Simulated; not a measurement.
# Simulated XPS, UPS and emission spectra of FeNi3, part 3 of 5

What would valence photoemission of FeNi3 look like, and what sets its shape?

DFT, PBE, plane-wave PAW, default files, scalar-relativistic (the session's first sound run).

So far, magnetization (μB): step 2 (self-consistent run, DOS and bands, PBE) 4.80; step 3 (with LDA) 4.70.

**4. Antiparallel moments**

This step: DFT, PBE, plane-wave PAW, default files, scalar-relativistic.

The spectrum can hang on the magnetic order, so an antiparallel start is tried.

The input, input.yaml:

```yaml
crystal:
  lattice:
    - [3.545, 0.0, 0.0]
    - [0.0, 3.545, 0.0]
    - [0.0, 0.0, 3.545]
  atoms:
    - { symbol: Ni, position: [0.5, 0.5, 0.0], spin: 1.0 }
    - { symbol: Ni, position: [0.5, 0.0, 0.5], spin: -1.0 }
    - { symbol: Ni, position: [0.0, 0.5, 0.5], spin: 1.0 }
    - { symbol: Fe, position: [0.0, 0.0, 0.0], spin: -3.0 }
magnetization:
  spin_polarized: true
kpoints:
  mp_grid: { grid: [10, 10, 10] }
  band_path:
    path:
      - [[0.0, 0.0, 0.0], [0.0, 0.5, 0.0], [0.5, 0.5, 0.0], [0.0, 0.0, 0.0], [0.5, 0.5, 0.5], [0.0, 0.5, 0.0]]
      - [[0.5, 0.5, 0.5], [0.5, 0.5, 0.0]]
    npoints: 15
scf:
  occupations: { method: fermi_dirac, width: 0.05 }
  n_extra_bands: 12
hamiltonian:
  xc: pbe
  pseudopotentials: { kind: paw }
output:
  forces: true
  stress: true
  dos:
    projected: true
    de: 0.05
    e_range: [-28, 12]
    nscf_kmesh: { grid: [18, 18, 18] }
  fatbands: true
```

The run is started by

```
$ dft run input.yaml --threads 2 --pin off --max-ram 6144MiB --backend cpu --events-out ev --progress --plain --runs-dir out
```

Numbers of over 12 decimals in the logs are rounded to 6 here.

Output:

```text
[...]
Crystal: 4 atoms, lattice volume = 44.550 Å³
Basis set: ecut = 420 eV, 895 PW (Γ), exchange–correlation on 48×48×48 points (8 copies of the dense FFT grid, shifted against one another)
Bands: 47, of which v1, the nominal top of the filled ones, is band 35 counted from 1 (34 counted from 0)
Symmetry: 16 space group operations
[...]
k-points: 126 of 1000
[...]
Starting moments: Σ|m| = 6 μB on 4 of 4 sites
[...]
SCF iter   1: F=—  HF=-21998.710077 eV  |F-HF|=—  |Δ(HF+E_count)|=         —  Δρ=2.15e-1 (↑2.15e-1 ↓1.52e-1)  dr2=2.84e0  dr2_m=1.31e1  M=-5.058 μB ∫|m|=5.266 μB  β_m=0.30  ethr=3.10e-3  ⟨swp⟩=5.2  Hψ=38986  notcnv=0  defer=155
[...]
SCF iter  15: F=-22000.019863 eV  HF=-22000.019863 eV  |F-HF|=8.79e-9  |Δ(HF+E_count)|=   1.91e-9  Δρ=3.72e-6 (↑3.72e-6 ↓1.15e-6)  dr2=9.48e-9  dr2_m=7.64e-10  M=-4.805 μB ∫|m|=5.299 μB  ethr=1.51e-11  ⟨swp⟩=7.4  Hψ=47640  notcnv=0
SCF 1 converged in 15 iterations: F = -22000.019863 eV  dr2 = 9.48e-9
[...]
SCF converged after 15 iterations
Magnetization: -4.8047 μB (32.5976 up, 37.4024 down)
Absolute magnetization: 5.3021 μB (∫|ρ↑−ρ↓|, with the PAW one-centre terms)
[...]
Per-site moments (μB) at R_I (Å): [(-0.682534, 1.034011), (-0.682523, 1.034011), (-0.682534, 1.034011), (-2.910735, 1.034011)]
Free energy (F): -22000.019863 eV
[...]
Internal energy: -21999.994272 eV  (E = F + TS)
E sigma→0 (E₀):  -22000.007068 eV
Entropy (-TS):   -0.025591 eV (-6.398 meV/atom)
Fermi energy:    18.272336 eV
[...]
--- Stress (GPa, compression-positive) ---
       -0.215043       0.000000       0.000000
        0.000000      -0.215076       0.000000
        0.000000       0.000000      -0.215043
  P = ⅓ Tr σ = -0.2151 GPa (-2.151 kbar)
--- Band table (eV; the first three rows and the last of 252) ---
  k-point 0 ↑: bands = [... 31 lower, 18.5618, 19.2850, 19.2850, 19.5456, 19.5456, 19.5456, 20.4402, 20.4402, ... 8 higher]
  k-point 1 ↑: bands = [... 31 lower, 18.5620, 19.1632, 19.2326, 19.2327, 19.2460, 19.5429, 19.9627, 21.0595, ... 8 higher]
  k-point 2 ↑: bands = [... 31 lower, 18.4924, 18.5623, 18.8960, 18.8960, 19.1458, 19.3574, 19.5361, 22.1330, ... 8 higher]
  k-point 125 ↓: bands = [... 31 lower, 17.4286, 17.4286, 17.4556, 17.4556, 17.4556, 17.6707, 17.6707, 17.6707, ... 8 higher]
```

It took 77 s on 2 threads of Arm Neoverse V1, shared host; peak memory 1.1 GiB; 2.5 min of CPU time.

This step gave:

* free energy: -22000.0199 eV
* energy at zero smearing: -22000.0071 eV
* smearing term TS: 0.02559 eV
* Fermi energy: 18.27 eV
* magnetization: -4.805 μB
* absolute magnetization: 5.302 μB
* site moments: -0.6825, -0.6825, -0.6825, -2.911 μB
* symmetry operations: 16
* pressure: -0.2151 GPa
* share of occupied states in no projected shell: 0.0239 of the occupied states in the window
* DOS at the Fermi level: 3.400 states/eV/cell

Electronic bands along the path, in eV, zero at the Fermi level; # counts the bands kept:

```
          point  up #13  up #14  up #17  up #18  down #21  down #22  down #23  down #24
              Γ    0.00    0.29    1.02    1.02     -0.65      2.15      2.15      2.15
0.47 of the way   -0.79   -0.54    0.29    0.52     -0.64     -0.30      3.86      3.86
              X   -0.96   -0.96   -0.12   -0.12     -0.71     -0.64      7.41      7.41
0.47 of the way   -0.92   -0.92   -0.36    0.23     -0.80     -0.74      3.90      3.91
              M   -1.23   -1.23   -0.67    0.18      0.70      0.70      0.75      0.77
0.47 of the way   -1.25   -0.96   -0.11    0.46     -0.96      1.13      1.22      5.78
              Γ    0.00    0.29    1.02    1.02     -0.65      2.15      2.15      2.15
0.47 of the way   -1.19   -0.89    0.14    0.31     -0.76      2.02      2.02      2.15
              R   -0.60   -0.56    0.07    0.07     -0.60     -0.60     -0.60     -0.48
0.47 of the way   -1.37   -1.29   -0.01    0.48     -0.76     -0.73      2.76      2.82
              X   -0.96   -0.96   -0.12   -0.12     -0.71     -0.64      7.41      7.41
      jump to R   -0.60   -0.56    0.07    0.07     -0.60     -0.60     -0.60     -0.48
0.47 of the way   -1.45   -1.41   -0.17    0.48      0.41      0.42      0.42      0.48
              M   -1.23   -1.23   -0.67    0.18      0.70      0.70      0.75      0.77
```

Of the projections kept (Ni s, Ni d, Fe s, Fe d, not projected), the largest for each band there; the rest of the weight can lie on other orbitals:

```
point              up #13              up #14     up #17     up #18            down #21            down #22            down #23            down #24
    Γ           Ni d 1.00           Ni d 1.00  Fe d 0.63  Fe d 0.63           Ni d 1.00  not projected 1.00  not projected 1.00  not projected 1.00
    X           Ni d 0.99           Ni d 0.99  Fe d 0.69  Fe d 0.69           Ni d 0.61           Ni d 1.00  not projected 0.96  not projected 0.96
    M           Ni d 1.00           Ni d 1.00  Ni d 1.00  Fe d 0.70           Ni d 0.57           Ni d 0.57           Fe s 0.44           Ni s 0.45
    Γ           Ni d 1.00           Ni d 1.00  Fe d 0.63  Fe d 0.63           Ni d 1.00  not projected 1.00  not projected 1.00  not projected 1.00
    R  not projected 1.00  not projected 1.00  Ni d 1.00  Ni d 1.00  not projected 1.00  not projected 1.00  not projected 1.00  not projected 1.00
    X           Ni d 0.99           Ni d 0.99  Fe d 0.69  Fe d 0.69           Ni d 0.61           Ni d 1.00  not projected 0.96  not projected 0.96
```

No antiparallel state was reached.

Of the bands kept, 10 cross the Fermi level on this path, both spins counted.

**5. With r²SCAN**

This step: DFT, r2SCAN, plane-wave PAW, default files, scalar-relativistic.

The run is repeated with r²SCAN on the same cell, to see how much the levels hang on the functional.

input.yaml, the sections that differ from step 4:

```yaml
crystal:
  lattice:
    - [3.545, 0.0, 0.0]
    - [0.0, 3.545, 0.0]
    - [0.0, 0.0, 3.545]
  atoms:
    - { symbol: Ni, position: [0.5, 0.5, 0.0], spin: 1.0 }
    - { symbol: Ni, position: [0.5, 0.0, 0.5], spin: 1.0 }
    - { symbol: Ni, position: [0.0, 0.5, 0.5], spin: 1.0 }
    - { symbol: Fe, position: [0.0, 0.0, 0.0], spin: 3.0 }
hamiltonian:
  xc: r2scan
  pseudopotentials: { kind: paw }
# magnetization, kpoints, scf, output: as in step 4
```

Output:

```text
[...]
Crystal: 4 atoms, lattice volume = 44.550 Å³
Basis set: ecut = 500 eV, 1141 PW (Γ), exchange–correlation on 108×108×108 points (64 copies of the dense FFT grid, shifted against one another)
Bands: 47, of which v1, the nominal top of the filled ones, is band 35 counted from 1 (34 counted from 0)
Symmetry: 48 space group operations
[...]
k-points: 56 of 1000
[...]
Starting moments: Σ|m| = 6 μB on 4 of 4 sites
[...]
iter 1 solved again at ethr=3.05e-3 eV; its pass at ethr=3.10e-3 eV (dr2=2.14e0 eV) is discarded
[...]
SCF iter  23: F=-22022.276215 eV  HF=-22022.276215 eV  |F-HF|=1.31e-8  |Δ(HF+E_count)|=   4.43e-8  Δρ=5.23e-6 (↑9.93e-7 ↓5.23e-6)  dr2=1.59e-8  dr2_τ=4.88e-11  dr2_m=1.95e-9  M=5.322 μB ∫|m|=6.237 μB  ethr=9.88e-12  ⟨swp⟩=8.3  Hψ=24869  notcnv=0
SCF 1 converged in 23 iterations: F = -22022.276215 eV  dr2 = 1.59e-8
[...]
this state was not tested for a lower state beside it, because the mixer in use, unlike msr1, does not test its closes by its own steps (another_mixer; see scf.mixing.algorithm and scf.lower_state_search)
[...]
SCF converged after 23 iterations
Magnetization: 5.3218 μB (37.6609 up, 32.3391 down)
Absolute magnetization: 6.2396 μB (∫|ρ↑−ρ↓|, with the PAW one-centre terms)
[...]
Per-site moments (μB) at R_I (Å): [(0.807666, 1.034011), (0.807666, 1.034011), (0.807666, 1.034011), (3.218958, 1.034011)]
Free energy (F): -22022.276215 eV
[...]
Internal energy: -22022.257257 eV  (E = F + TS)
E sigma→0 (E₀):  -22022.266736 eV
Entropy (-TS):   -0.018958 eV (-4.739 meV/atom)
Fermi energy:    18.297984 eV
[...]
--- Stress (GPa, compression-positive) ---
       -5.264878       0.000000       0.000000
       -0.000000      -5.264878       0.000000
        0.000000       0.000000      -5.264878
  P = ⅓ Tr σ = -5.2649 GPa (-52.649 kbar)
--- Band table (eV; the first three rows and the last of 112) ---
  k-point 0 ↑: bands = [... 31 lower, 16.8956, 16.8956, 16.9689, 17.0437, 17.0437, 17.0437, 20.4013, 20.4013, ... 8 higher]
  k-point 1 ↑: bands = [... 31 lower, 16.8743, 16.8824, 16.9301, 16.9301, 16.9303, 17.0439, 19.6907, 20.7768, ... 8 higher]
  k-point 2 ↑: bands = [... 31 lower, 16.7368, 16.7368, 16.7666, 16.8699, 16.8800, 17.0441, 18.2555, 21.6893, ... 8 higher]
  k-point 55 ↓: bands = [... 31 lower, 17.3531, 18.4824, 18.4824, 18.4824, 19.2187, 19.2187, 19.2187, 19.8109, ... 8 higher]
```

It took 90 s on 2 threads; peak memory 0.8 GiB; 2.9 min of CPU time.

This step gave:

```
free energy                                    : -22022.2762 eV
energy at zero smearing                        : -22022.2667 eV
smearing term TS                               : 0.01896 eV
Fermi energy                                   : 18.30 eV
magnetization                                  : 5.322 μB
absolute magnetization                         : 6.240 μB
site moments                                   : 0.8077, 0.8077, 0.8077, 3.219 μB
symmetry operations                            : 48
pressure                                       : -5.265 GPa
share of occupied states in no projected shell : 0.0257 of the occupied states in the window
DOS at the Fermi level                         : 2.432 states/eV/cell
```

The electronic bands at the labelled points (eV, zero at the Fermi level; # counts the bands kept):

| point | up #21 | up #22 | up #23 | up #24 | down #13 | down #14 | down #15 | down #17 |
| --- | --- | --- | --- | --- | --- | --- | --- | --- |
| Γ | -1.25 | 2.11 | 2.11 | 2.11 | 0.00 | 0.49 | 0.49 | 1.29 |
| 0.47 of the way | -1.25 | -0.52 | 3.77 | 3.77 | -0.80 | -0.80 | -0.41 | 0.49 |
| X | -1.42 | -1.25 | 7.44 | 7.44 | -1.04 | -0.95 | -0.95 | 0.02 |
| 0.47 of the way | -1.34 | -1.30 | 3.71 | 3.72 | -1.17 | -0.95 | -0.88 | -0.21 |
| M | 0.21 | 0.27 | 0.30 | 0.30 | -1.48 | -1.48 | -1.26 | -0.51 |
| 0.47 of the way | -1.58 | 0.81 | 0.84 | 5.72 | -1.27 | -1.21 | -0.62 | 0.06 |
| Γ | -1.25 | 2.11 | 2.11 | 2.11 | 0.00 | 0.49 | 0.49 | 1.29 |
| 0.47 of the way | -1.32 | 1.74 | 1.74 | 1.86 | -1.35 | -1.00 | -1.00 | 0.28 |
| R | -0.79 | -0.79 | -0.79 | -0.62 | -1.11 | -1.11 | -1.11 | 0.19 |
| 0.47 of the way | -1.31 | -1.21 | 2.51 | 2.60 | -1.54 | -1.37 | -1.23 | 0.11 |
| X | -1.42 | -1.25 | 7.44 | 7.44 | -1.04 | -0.95 | -0.95 | 0.02 |
| jump to R | -0.79 | -0.79 | -0.79 | -0.62 | -1.11 | -1.11 | -1.11 | 0.19 |
| 0.47 of the way | -0.02 | 0.00 | 0.05 | 0.05 | -1.63 | -1.63 | -1.51 | -0.05 |
| M | 0.21 | 0.27 | 0.30 | 0.30 | -1.48 | -1.48 | -1.26 | -0.51 |

Of the projections kept (Ni s, Ni d, Fe s, Fe d, not projected), the largest for each band there; the rest of the weight can lie on other orbitals:

```csv
point,up #21,up #22,up #23,up #24,down #13,down #14,down #15,down #17
Γ,Ni d 1.00,not projected 1.00,not projected 1.00,not projected 1.00,Ni d 1.00,Ni d 1.00,Ni d 1.00,Fe d 0.67
X,Ni d 0.70,Ni d 1.00,not projected 0.97,not projected 0.97,Ni d 0.98,Ni d 0.99,Ni d 0.99,Fe d 0.66
M,Ni s 0.50,Fe s 0.47,Ni d 0.53,Ni d 0.53,Ni d 1.00,Ni d 1.00,Ni d 1.00,Ni d 1.00
Γ,Ni d 1.00,not projected 1.00,not projected 1.00,not projected 1.00,Ni d 1.00,Ni d 1.00,Ni d 1.00,Fe d 0.67
R,not projected 1.00,not projected 1.00,not projected 1.00,not projected 1.00,not projected 1.00,not projected 1.00,not projected 1.00,Ni d 1.00
X,Ni d 0.70,Ni d 1.00,not projected 0.97,not projected 0.97,Ni d 0.98,Ni d 0.99,Ni d 0.99,Fe d 0.66
```

The DOS has structure finer than the step of the table below, so its rows give means over 1 eV, whole bins alone (the curve runs from -11.5 to 11.9 eV). Peaks (eV: height): total -3.3: 10.7, -1.5: 15.8, 0.5: 7.85, 0.9: 8.47; Ni 3d -3.2: 8.43, -1.5: 13.7, -1.1: 6.12, 0.5: 3.65; Fe 3d -4.9: 3.87, -3.3: 1.78, 0.5: 3.58, 0.9: 4.42; Ni 4s -6.0: 0.736, -4.9: 0.564, 0.9: 0.397, 6.7: 0.480; Fe 4s -5.8: 0.178, -4.9: 0.247, -4.3: 0.247, 7.0: 0.152.

* holds the states left over by the projection beside any projected weight of its own, shared among the starred shells. The DOS by E, zero at the Fermi level; means over each step; values in states/eV/cell:

| E (eV) | total | Ni 3d | Fe 3d | Ni 4s | Fe 4s | Ni 4p* | Fe 4p* |
| --- | --- | --- | --- | --- | --- | --- | --- |
| -10 | 0.0330 | 1.7e-5 | 5.5e-6 | 0.0237 | 0.00918 | 5.7e-5 | 3.0e-5 |
| -9 | 0.235 | 0.00101 | 5.3e-4 | 0.167 | 0.0642 | 0.00104 | 5.4e-4 |
| -8 | 0.400 | 0.00833 | 0.00508 | 0.280 | 0.103 | 0.00325 | 0.00160 |
| -7 | 0.610 | 0.0408 | 0.0305 | 0.392 | 0.137 | 0.00689 | 0.00311 |
| -6 | 1.91 | 0.464 | 0.640 | 0.626 | 0.159 | 0.0180 | 0.00726 |
| -5 | 4.51 | 1.76 | 2.03 | 0.470 | 0.184 | 0.0494 | 0.0169 |
| -4 | 5.11 | 3.27 | 1.22 | 0.345 | 0.135 | 0.0977 | 0.0333 |
| -3 | 8.40 | 6.76 | 1.14 | 0.171 | 0.0431 | 0.218 | 0.0741 |
| -2 | 9.88 | 8.43 | 0.950 | 0.184 | 0.0450 | 0.205 | 0.0689 |
| -1 | 6.02 | 5.10 | 0.502 | 0.164 | 0.0912 | 0.124 | 0.0410 |
| 0 | 2.42 | 1.58 | 0.463 | 0.179 | 0.0614 | 0.0960 | 0.0320 |
| 1 | 4.44 | 1.66 | 2.19 | 0.295 | 0.0697 | 0.171 | 0.0571 |
| 2 | 1.12 | 0.222 | 0.304 | 0.235 | 0.0672 | 0.222 | 0.0742 |
| 3 | 1.15 | 0.172 | 0.224 | 0.217 | 0.107 | 0.319 | 0.106 |
| 4 | 0.824 | 0.0953 | 0.0822 | 0.146 | 0.0569 | 0.333 | 0.111 |
| 5 | 0.622 | 0.0538 | 0.0374 | 0.110 | 0.0302 | 0.293 | 0.0977 |
| 6 | 0.728 | 0.0501 | 0.0206 | 0.246 | 0.0726 | 0.254 | 0.0848 |
| 7 | 1.18 | 0.0759 | 0.0465 | 0.402 | 0.122 | 0.402 | 0.134 |
| 8 | 1.02 | 0.0463 | 0.0242 | 0.178 | 0.0683 | 0.527 | 0.176 |
| 9 | 0.983 | 0.0320 | 0.0145 | 0.136 | 0.0421 | 0.569 | 0.190 |
| 10 | 1.21 | 0.0309 | 0.0146 | 0.234 | 0.0673 | 0.649 | 0.216 |
| 11 | 1.41 | 0.0269 | 0.0131 | 0.236 | 0.0612 | 0.807 | 0.269 |

Side by side:

```csv
quantity,this run,base run,difference
DOS at the Fermi level (states/eV/cell),2.4317,3.3997,-0.968
```

(Continued in part 4 of 5.)

[Logs are printed without paths, hosts, clocks, repeated set-up lines and the standing remarks that a program may print on its own settings, such as how far it seeks lower states.]

[Hosts, paths, dates, database ids (printed as entryN), source tags and the programs' standing remarks are cut or masked in the printed files.]

[Maps of the electrostatic potential energy from the program leave out the sawtooth potential of an applied field or a dipole correction, so their vacuum need not be flat; work functions include it.]

[Peak lists hold at most the 14 tallest peaks of each spectrum; further lines can be left out.]
